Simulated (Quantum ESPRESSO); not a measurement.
# 1T-PdS2, 1 layer: solver and mixing choices, part 2 of 3

Which eigensolver and mixing suits 1T-PdS2, 1 layer? The physics should not care; the clock does.

Quantum ESPRESSO 7.5; plane-wave DFT, PBE, SSSP efficiency pseudopotentials.

So far. Step 2 (Ground state: david, local-TF mixing, beta 0.4, history …): Inside the slab this potential holds the local part of the pseudopotentials, which can be repulsive at the nuclei; only its value in the vacuum has a meaning of its own. Step 3 (SCF with pw.x: david, plain mixing, beta 0.4, history 8): Counted from each run's own zero (the valence top), the vacuum level differs from the first run's by -2 meV.

### 4. Self-consistent run: david, plain mixing, beta 0.7, history 8

Contents of c2.in:

```
&control
  prefix = 'c2'
  outdir = './out'
  pseudo_dir = './pseudo'
  calculation = 'scf'
  tprnfor = .true.
/
&system
  ibrav = 0
  nat = 3
  ntyp = 2
  ecutwfc = 45
  ecutrho = 360
  occupations = 'smearing'
  smearing = 'fd'
  degauss = 0.004
  assume_isolated = 'esm'
  esm_bc = 'bc1'
/
&electrons
  conv_thr = 1e-07
  mixing_beta = 0.7
  electron_maxstep = 80
  mixing_mode = 'plain'
  diagonalization = 'david'
  mixing_ndim = 8
/
ATOMIC_SPECIES
  S   32.0600  s_pbe_v1.4.uspp.F.UPF
  Pd  106.4200  Pd_ONCV_PBE-1.0.oncvpsp.upf
CELL_PARAMETERS angstrom
  3.55000000000000 0.00000000000000 0.00000000000000
  -1.77500000000000 3.07439018343476 0.00000000000000
  0.00000000000000 0.00000000000000 19.17826322253916
ATOMIC_POSITIONS crystal
  S   0.666666666667 0.333333333333 -0.056789897950
  Pd  0.000000000000 0.000000000000 0.000000000000
  S   0.333333333333 0.666666666667 0.056789897950
K_POINTS automatic
  12 12 1 0 0 0
```

Launch:

```bash
OMP_NUM_THREADS=1 mpirun -n 4 pw.x -nk 4 -in c2.in > c2.out
```

What it wrote:

```text
[banner, memory and clock lines left out]
Program PWSCF v.7.5 starts
[...]
Message from routine setup:
[...]
number of electrons       =        30.00
     number of Kohn-Sham states=           19
     kinetic-energy cutoff     =      45.0000  Ry
     charge density cutoff     =     360.0000  Ry
[...]
number of k points=    19  Fermi-Dirac smearing, width (Ry)=  0.0040
[...]
Dense  grid:   162849 G-vectors     FFT dimensions: (  45,  45, 225)
[...]
negative rho (up, down):  6.005E-06 0.000E+00
     Starting wfcs are   18 randomized atomic wfcs +    1 random wfcs
[...]
negative rho (up, down):  8.031E-06 0.000E+00
[...]
estimated scf accuracy    <       0.09028334 Ry
[...]
negative rho (up, down):  2.197E-05 0.000E+00
[...]
estimated scf accuracy    <       0.30412461 Ry
[...]
negative rho (up, down):  7.450E-06 0.000E+00
[...]
estimated scf accuracy    <       0.00271709 Ry
[...]
negative rho (up, down):  9.523E-06 0.000E+00
[...]
estimated scf accuracy    <       0.00689891 Ry
[...]
negative rho (up, down):  1.202E-05 0.000E+00
[...]
estimated scf accuracy    <       0.00059355 Ry
[...]
negative rho (up, down):  1.243E-05 0.000E+00
[...]
estimated scf accuracy    <       0.00010814 Ry
[...]
negative rho (up, down):  1.239E-05 0.000E+00
[...]
estimated scf accuracy    <       0.00004524 Ry
[...]
negative rho (up, down):  1.316E-05 0.000E+00
[...]
estimated scf accuracy    <       0.00005558 Ry
[...]
negative rho (up, down):  1.314E-05 0.000E+00
[...]
estimated scf accuracy    <       0.00000124 Ry
[...]
negative rho (up, down):  1.316E-05 0.000E+00
[...]
estimated scf accuracy    <       0.00000118 Ry
[...]
negative rho (up, down):  1.311E-05 0.000E+00
[...]
estimated scf accuracy    <       0.00000112 Ry
[...]
negative rho (up, down):  1.311E-05 0.000E+00
[...]
estimated scf accuracy    <       0.00000132 Ry
[...]
negative rho (up, down):  1.304E-05 0.000E+00
[...]
estimated scf accuracy    <       0.00000157 Ry
[...]
negative rho (up, down):  1.310E-05 0.000E+00
[...]
estimated scf accuracy    <       0.00000238 Ry
[...]
negative rho (up, down):  1.337E-05 0.000E+00
[...]
estimated scf accuracy    <       0.00000192 Ry
[...]
negative rho (up, down):  1.388E-05 0.000E+00
[...]
estimated scf accuracy    <       0.00000140 Ry
[...]
negative rho (up, down):  1.401E-05 0.000E+00
[...]
estimated scf accuracy    <       0.00000666 Ry
[...]
negative rho (up, down):  1.374E-05 0.000E+00
[...]
estimated scf accuracy    <       0.00000607 Ry
[...]
negative rho (up, down):  1.371E-05 0.000E+00
[...]
estimated scf accuracy    <       0.00000034 Ry
[...]
negative rho (up, down):  1.370E-05 0.000E+00
[...]
estimated scf accuracy    <       0.00000049 Ry
[...]
negative rho (up, down):  1.370E-05 0.000E+00
[...]
estimated scf accuracy    <       0.00000065 Ry
[...]
negative rho (up, down):  1.385E-05 0.000E+00
[...]
estimated scf accuracy    <       0.00000056 Ry
[...]
negative rho (up, down):  1.394E-05 0.000E+00
[...]
estimated scf accuracy    <       0.00000265 Ry
[...]
negative rho (up, down):  1.360E-05 0.000E+00
[...]
estimated scf accuracy    <       0.00000588 Ry
[...]
negative rho (up, down):  1.358E-05 0.000E+00
[...]
estimated scf accuracy    <       0.00000016 Ry
[...]
negative rho (up, down):  1.356E-05 0.000E+00
[...]
estimated scf accuracy    <       0.00000011 Ry
[...]
negative rho (up, down):  1.355E-05 0.000E+00
[...]
the Fermi energy is    -5.5092 ev
!    total energy              =    -301.41904318 Ry
     estimated scf accuracy    <          4.8E-09 Ry
     smearing contrib. (-TS)   =      -0.00000075 Ry
     internal energy E=F+TS    =    -301.41904243 Ry
[...]
one-electron contribution =     408.11379536 Ry
     hartree contribution      =    -210.13963354 Ry
     xc contribution           =     -41.70378863 Ry
     ewald contribution        =    -457.68941561 Ry
     convergence has been achieved in  27 iterations
     negative rho (up, down):  1.355E-05 0.000E+00
[...]
Total force =     0.099543     Total SCF correction =     0.000189
[...]
```

Elapsed: 52 s, on 4 MPI ranks of Arm Neoverse V2, shared host; peak memory 0.96 GiB; 3.5 min of CPU time.

Numbers from this step:

```
Fermi energy                                                   : -5.509 eV
valence top, on the run's zero                                 : -6.078 eV
conduction bottom, on the run's zero                           : -5.004 eV
vacuum line at the lower end of the cell, over the valence top : 6.078 eV
vacuum line at the upper end of the cell, over the valence top : 6.078 eV
```

The program's own clock; routines nest. Time by routine:

| routine | wall time (s) | calls |
| --- | --- | --- |
| PWSCF | 51.87 | 1 |
| electrons | 50.28 | 1 |
| c_bands | 33.98 | 28 |
| cegterg | 30.29 | 140 |
| h_psi | 22.7 | 1157 |
| fftw | 19.52 | 20718 |
| vloc_psi | 19.08 | 1157 |
| sum_band | 7.75 | 28 |
| v_of_rho | 4.36 | 28 |
| newd | 3.64 | 28 |
| fft | 2.25 | 374 |
| calbec | 2.23 | 1317 |
| add_vuspsi | 1.81 | 1157 |
| s_psi | 1.77 | 1157 |

Counted from each run's own zero (the valence top), the vacuum level differs from the first run's by -1 meV.

### 5. SCF with pw.x: david, TF mixing, beta 0.4, history 8

c3.in, as its differences from the input of step 4:

```diff
@@ -1,3 +1,3 @@
 &control
-  prefix = 'c2'
+  prefix = 'c3'
   outdir = './out'
@@ -21,5 +21,5 @@
   conv_thr = 1e-07
-  mixing_beta = 0.7
+  mixing_beta = 0.4
   electron_maxstep = 80
-  mixing_mode = 'plain'
+  mixing_mode = 'TF'
   diagonalization = 'david'
```

Launch:

```bash
OMP_NUM_THREADS=1 mpirun -n 4 pw.x -nk 4 -in c3.in > c3.out
```

What it wrote:

```text
[banner, memory and clock lines left out]
Program PWSCF v.7.5 starts
[...]
Message from routine setup:
[...]
number of electrons       =        30.00
     number of Kohn-Sham states=           19
     kinetic-energy cutoff     =      45.0000  Ry
     charge density cutoff     =     360.0000  Ry
[...]
number of k points=    19  Fermi-Dirac smearing, width (Ry)=  0.0040
[...]
Dense  grid:   162849 G-vectors     FFT dimensions: (  45,  45, 225)
[...]
negative rho (up, down):  6.005E-06 0.000E+00
     Starting wfcs are   18 randomized atomic wfcs +    1 random wfcs
[...]
negative rho (up, down):  5.312E-06 0.000E+00
[...]
estimated scf accuracy    <       0.09028334 Ry
[...]
negative rho (up, down):  9.993E-06 0.000E+00
[...]
estimated scf accuracy    <       0.02754729 Ry
[...]
negative rho (up, down):  1.170E-05 0.000E+00
[...]
estimated scf accuracy    <       0.01235047 Ry
[...]
negative rho (up, down):  9.401E-06 0.000E+00
[...]
estimated scf accuracy    <       0.00723166 Ry
[...]
negative rho (up, down):  6.328E-08 0.000E+00
[...]
estimated scf accuracy    <       0.00653396 Ry
[...]
estimated scf accuracy    <       0.00107051 Ry
[...]
estimated scf accuracy    <       0.00066993 Ry
[...]
estimated scf accuracy    <       0.00055632 Ry
[...]
estimated scf accuracy    <       0.00036938 Ry
[...]
negative rho (up, down):  1.037E-04 0.000E+00
[...]
estimated scf accuracy    <       0.00025507 Ry
[...]
negative rho (up, down):  1.961E-03 0.000E+00
[...]
estimated scf accuracy    <       0.00029074 Ry
[...]
negative rho (up, down):  2.231E-03 0.000E+00
[...]
estimated scf accuracy    <       0.00016260 Ry
[...]
negative rho (up, down):  4.307E-03 0.000E+00
[...]
estimated scf accuracy    <       0.00014475 Ry
[...]
negative rho (up, down):  4.730E-03 0.000E+00
[...]
estimated scf accuracy    <       0.00008377 Ry
[...]
negative rho (up, down):  5.563E-03 0.000E+00
[...]
estimated scf accuracy    <       0.00007226 Ry
[...]
negative rho (up, down):  6.012E-03 0.000E+00
[...]
estimated scf accuracy    <       0.00004888 Ry
[...]
negative rho (up, down):  4.502E-03 0.000E+00
[...]
estimated scf accuracy    <       0.00002991 Ry
[...]
negative rho (up, down):  3.654E-03 0.000E+00
[...]
estimated scf accuracy    <       0.00002414 Ry
[...]
negative rho (up, down):  1.334E-03 0.000E+00
[...]
estimated scf accuracy    <       0.00001145 Ry
[...]
negative rho (up, down):  1.391E-03 0.000E+00
[...]
estimated scf accuracy    <       0.00000763 Ry
[...]
negative rho (up, down):  9.250E-04 0.000E+00
[...]
estimated scf accuracy    <       0.00000199 Ry
[...]
negative rho (up, down):  7.362E-04 0.000E+00
[...]
estimated scf accuracy    <       0.00000066 Ry
[...]
negative rho (up, down):  2.366E-04 0.000E+00
[...]
estimated scf accuracy    <       0.00000032 Ry
[...]
negative rho (up, down):  1.814E-04 0.000E+00
[...]
estimated scf accuracy    <       0.00000021 Ry
[...]
negative rho (up, down):  1.352E-05 0.000E+00
[...]
the Fermi energy is    -5.5113 ev
!    total energy              =    -301.41904317 Ry
     estimated scf accuracy    <       0.00000002 Ry
     smearing contrib. (-TS)   =      -0.00000075 Ry
     internal energy E=F+TS    =    -301.41904242 Ry
[...]
one-electron contribution =     408.11666340 Ry
     hartree contribution      =    -210.14255597 Ry
     xc contribution           =     -41.70373424 Ry
     ewald contribution        =    -457.68941561 Ry
     convergence has been achieved in  25 iterations
     negative rho (up, down):  1.352E-05 0.000E+00
[...]
Total force =     0.099852     Total SCF correction =     0.000119
[...]
```

Wall time 50 s (4 MPI ranks); peak memory 0.97 GiB; 3.3 min of CPU time.

This step gave:

* Fermi energy: -5.511 eV
* valence top, on the run's zero: -6.080 eV
* conduction bottom, on the run's zero: -5.006 eV
* vacuum line at the lower end of the cell, over the valence top: 6.080 eV
* vacuum line at the upper end of the cell, over the valence top: 6.080 eV

The program's own clock; routines nest. Time by routine:

| routine | wall time (s) | calls |
| --- | --- | --- |
| PWSCF | 49.21 | 1 |
| electrons | 47.6 | 1 |
| c_bands | 32.55 | 26 |
| cegterg | 28.45 | 130 |
| h_psi | 20.74 | 1698 |
| fftw | 17.51 | 19022 |
| vloc_psi | 17.08 | 1698 |
| sum_band | 7.05 | 26 |
| v_of_rho | 4.16 | 26 |
| newd | 3.37 | 26 |
| calbec | 2.19 | 1848 |
| fft | 2.06 | 348 |
| add_vuspsi | 1.85 | 1698 |
| s_psi | 1.77 | 1698 |

Counted from each run's own zero (the valence top), the vacuum level differs from the first run's by +1 meV.

### 6. Ground state: david, local-TF mixing, beta 0.7, history 8

c4.in, as its differences from the input of step 5:

```diff
@@ -1,3 +1,3 @@
 &control
-  prefix = 'c3'
+  prefix = 'c4'
   outdir = './out'
@@ -21,5 +21,5 @@
   conv_thr = 1e-07
-  mixing_beta = 0.4
+  mixing_beta = 0.7
   electron_maxstep = 80
-  mixing_mode = 'TF'
+  mixing_mode = 'local-TF'
   diagonalization = 'david'
```

Launch:

```bash
OMP_NUM_THREADS=1 mpirun -n 4 pw.x -nk 4 -in c4.in > c4.out
```

What it wrote:

```text
[banner, memory and clock lines left out]
Program PWSCF v.7.5 starts
[...]
Message from routine setup:
[...]
number of electrons       =        30.00
     number of Kohn-Sham states=           19
     kinetic-energy cutoff     =      45.0000  Ry
     charge density cutoff     =     360.0000  Ry
[...]
number of k points=    19  Fermi-Dirac smearing, width (Ry)=  0.0040
[...]
Dense  grid:   162849 G-vectors     FFT dimensions: (  45,  45, 225)
[...]
negative rho (up, down):  6.005E-06 0.000E+00
     Starting wfcs are   18 randomized atomic wfcs +    1 random wfcs
[...]
negative rho (up, down):  1.228E-08 0.000E+00
[...]
estimated scf accuracy    <       0.09028334 Ry
[...]
estimated scf accuracy    <       0.01936641 Ry
[...]
estimated scf accuracy    <       0.00654805 Ry
[...]
estimated scf accuracy    <       0.00354281 Ry
[...]
estimated scf accuracy    <       0.00170028 Ry
[...]
estimated scf accuracy    <       0.00033342 Ry
[...]
estimated scf accuracy    <       0.00027395 Ry
[...]
negative rho (up, down):  1.831E-04 0.000E+00
[...]
estimated scf accuracy    <       0.00007415 Ry
[...]
negative rho (up, down):  2.787E-05 0.000E+00
[...]
estimated scf accuracy    <       0.00005833 Ry
[...]
negative rho (up, down):  1.754E-05 0.000E+00
[...]
estimated scf accuracy    <       0.00001002 Ry
[...]
negative rho (up, down):  1.746E-05 0.000E+00
[...]
estimated scf accuracy    <       0.00000262 Ry
[...]
negative rho (up, down):  8.757E-06 0.000E+00
[...]
estimated scf accuracy    <       0.00000036 Ry
[...]
negative rho (up, down):  1.614E-05 0.000E+00
[...]
estimated scf accuracy    <       0.00000031 Ry
[...]
negative rho (up, down):  1.355E-05 0.000E+00
[...]
the Fermi energy is    -5.5087 ev
!    total energy              =    -301.41904316 Ry
     estimated scf accuracy    <       0.00000002 Ry
     smearing contrib. (-TS)   =      -0.00000074 Ry
     internal energy E=F+TS    =    -301.41904242 Ry
[...]
one-electron contribution =     408.11834298 Ry
     hartree contribution      =    -210.14432245 Ry
     xc contribution           =     -41.70364733 Ry
     ewald contribution        =    -457.68941561 Ry
     convergence has been achieved in  14 iterations
     negative rho (up, down):  1.355E-05 0.000E+00
[...]
Total force =     0.099475     Total SCF correction =     0.000428
[...]
```

Wall time 37 s (4 MPI ranks); peak memory 0.76 GiB; 2.4 min of CPU time.

This step gave:

```
Fermi energy                                                   : -5.509 eV
valence top, on the run's zero                                 : -6.077 eV
conduction bottom, on the run's zero                           : -5.003 eV
vacuum line at the lower end of the cell, over the valence top : 6.077 eV
vacuum line at the upper end of the cell, over the valence top : 6.077 eV
```

The program's own clock; routines nest. Time by routine:

| routine | wall time (s) | calls |
| --- | --- | --- |
| PWSCF | 35.98 | 1 |
| electrons | 34.38 | 1 |
| c_bands | 21.95 | 15 |
| cegterg | 19.61 | 75 |
| h_psi | 14.34 | 1053 |
| fftw | 11.91 | 12659 |
| vloc_psi | 11.86 | 1053 |
| sum_band | 4.11 | 15 |
| mix_rho | 4.09 | 15 |
| v_of_rho | 2.42 | 15 |
| ffts | 2.17 | 1381 |
| newd | 1.94 | 15 |
| calbec | 1.47 | 1148 |
| add_vuspsi | 1.25 | 1053 |

Counted from each run's own zero (the valence top), the vacuum level differs from the first run's by -1 meV.

### 7. Self-consistent run: david, local-TF mixing, beta 0.2, history 8

c5.in, as its differences from the input of step 6:

```diff
@@ -1,3 +1,3 @@
 &control
-  prefix = 'c4'
+  prefix = 'c5'
   outdir = './out'
@@ -21,3 +21,3 @@
   conv_thr = 1e-07
-  mixing_beta = 0.7
+  mixing_beta = 0.2
   electron_maxstep = 80
```

Launch:

```bash
OMP_NUM_THREADS=1 mpirun -n 4 pw.x -nk 4 -in c5.in > c5.out
```

What it wrote:

```text
[banner, memory and clock lines left out]
Program PWSCF v.7.5 starts
[...]
Message from routine setup:
[...]
number of electrons       =        30.00
     number of Kohn-Sham states=           19
     kinetic-energy cutoff     =      45.0000  Ry
     charge density cutoff     =     360.0000  Ry
[...]
number of k points=    19  Fermi-Dirac smearing, width (Ry)=  0.0040
[...]
Dense  grid:   162849 G-vectors     FFT dimensions: (  45,  45, 225)
[...]
negative rho (up, down):  6.005E-06 0.000E+00
     Starting wfcs are   18 randomized atomic wfcs +    1 random wfcs
[...]
estimated scf accuracy    <       0.09028334 Ry
[...]
estimated scf accuracy    <       0.06373878 Ry
[...]
estimated scf accuracy    <       0.00849889 Ry
[...]
estimated scf accuracy    <       0.00685723 Ry
[...]
estimated scf accuracy    <       0.00557894 Ry
[...]
estimated scf accuracy    <       0.00414842 Ry
[...]
estimated scf accuracy    <       0.00132474 Ry
[...]
estimated scf accuracy    <       0.00043827 Ry
[...]
estimated scf accuracy    <       0.00049741 Ry
[...]
negative rho (up, down):  2.966E-06 0.000E+00
[...]
estimated scf accuracy    <       0.00033858 Ry
[...]
negative rho (up, down):  2.349E-04 0.000E+00
[...]
estimated scf accuracy    <       0.00029067 Ry
[...]
negative rho (up, down):  1.056E-03 0.000E+00
[...]
estimated scf accuracy    <       0.00004026 Ry
[...]
negative rho (up, down):  8.975E-04 0.000E+00
[...]
estimated scf accuracy    <       0.00002346 Ry
[...]
negative rho (up, down):  7.480E-05 0.000E+00
[...]
estimated scf accuracy    <       0.00002571 Ry
[...]
negative rho (up, down):  7.111E-05 0.000E+00
[...]
estimated scf accuracy    <       0.00000772 Ry
[...]
negative rho (up, down):  1.011E-04 0.000E+00
[...]
estimated scf accuracy    <       0.00000377 Ry
[...]
negative rho (up, down):  2.280E-05 0.000E+00
[...]
estimated scf accuracy    <       0.00000165 Ry
[...]
negative rho (up, down):  7.422E-06 0.000E+00
[...]
estimated scf accuracy    <       0.00000294 Ry
[...]
negative rho (up, down):  6.649E-06 0.000E+00
[...]
estimated scf accuracy    <       0.00000066 Ry
[...]
negative rho (up, down):  1.487E-05 0.000E+00
[...]
estimated scf accuracy    <       0.00000025 Ry
[...]
negative rho (up, down):  1.359E-05 0.000E+00
[...]
the Fermi energy is    -5.5096 ev
!    total energy              =    -301.41904317 Ry
     estimated scf accuracy    <          3.8E-09 Ry
     smearing contrib. (-TS)   =      -0.00000075 Ry
     internal energy E=F+TS    =    -301.41904242 Ry
[...]
one-electron contribution =     408.11654840 Ry
     hartree contribution      =    -210.14246211 Ry
     xc contribution           =     -41.70371310 Ry
     ewald contribution        =    -457.68941561 Ry
     convergence has been achieved in  21 iterations
     negative rho (up, down):  1.359E-05 0.000E+00
[...]
Total force =     0.099831     Total SCF correction =     0.000102
[...]
```

Run time: 48 s. Hardware: 4 MPI ranks; peak memory 0.72 GiB; 3.2 min of CPU time.

Numbers from this step:

| Property | Result |
| --- | --- |
| Fermi energy | -5.510 eV |
| valence top, on the run's zero | -6.078 eV |
| conduction bottom, on the run's zero | -5.004 eV |
| vacuum line at the lower end of the cell, over the valence top | 6.078 eV |
| vacuum line at the upper end of the cell, over the valence top | 6.078 eV |

The program's own clock; routines nest. Time by routine:

| routine | wall time (s) | calls |
| --- | --- | --- |
| PWSCF | 47.78 | 1 |
| electrons | 46.18 | 1 |
| c_bands | 27.73 | 22 |
| cegterg | 24.26 | 110 |
| h_psi | 17.88 | 1295 |
| fftw | 15.16 | 16216 |
| vloc_psi | 14.81 | 1295 |
| mix_rho | 6.25 | 22 |
| sum_band | 5.96 | 22 |
| v_of_rho | 3.51 | 22 |
| ffts | 3.31 | 2100 |
| newd | 2.78 | 22 |
| calbec | 1.86 | 1425 |
| fft | 1.78 | 296 |

Counted from each run's own zero (the valence top), the vacuum level differs from the first run's by -1 meV.

(Part 2 of 3 ends here.)

[Logs are printed without paths, hosts, clocks, repeated set-up lines and the standing remarks that a program may print on its own settings, such as how far it seeks lower states.]

[Hosts, paths, dates, database ids (printed as entryN), source tags and the programs' standing remarks are cut or masked in the printed files.]

[Maps of the electrostatic potential energy from the unnamed code leave out the sawtooth potential of an applied field or a dipole correction, so their vacuum need not be flat; planar profiles and work functions include it.]
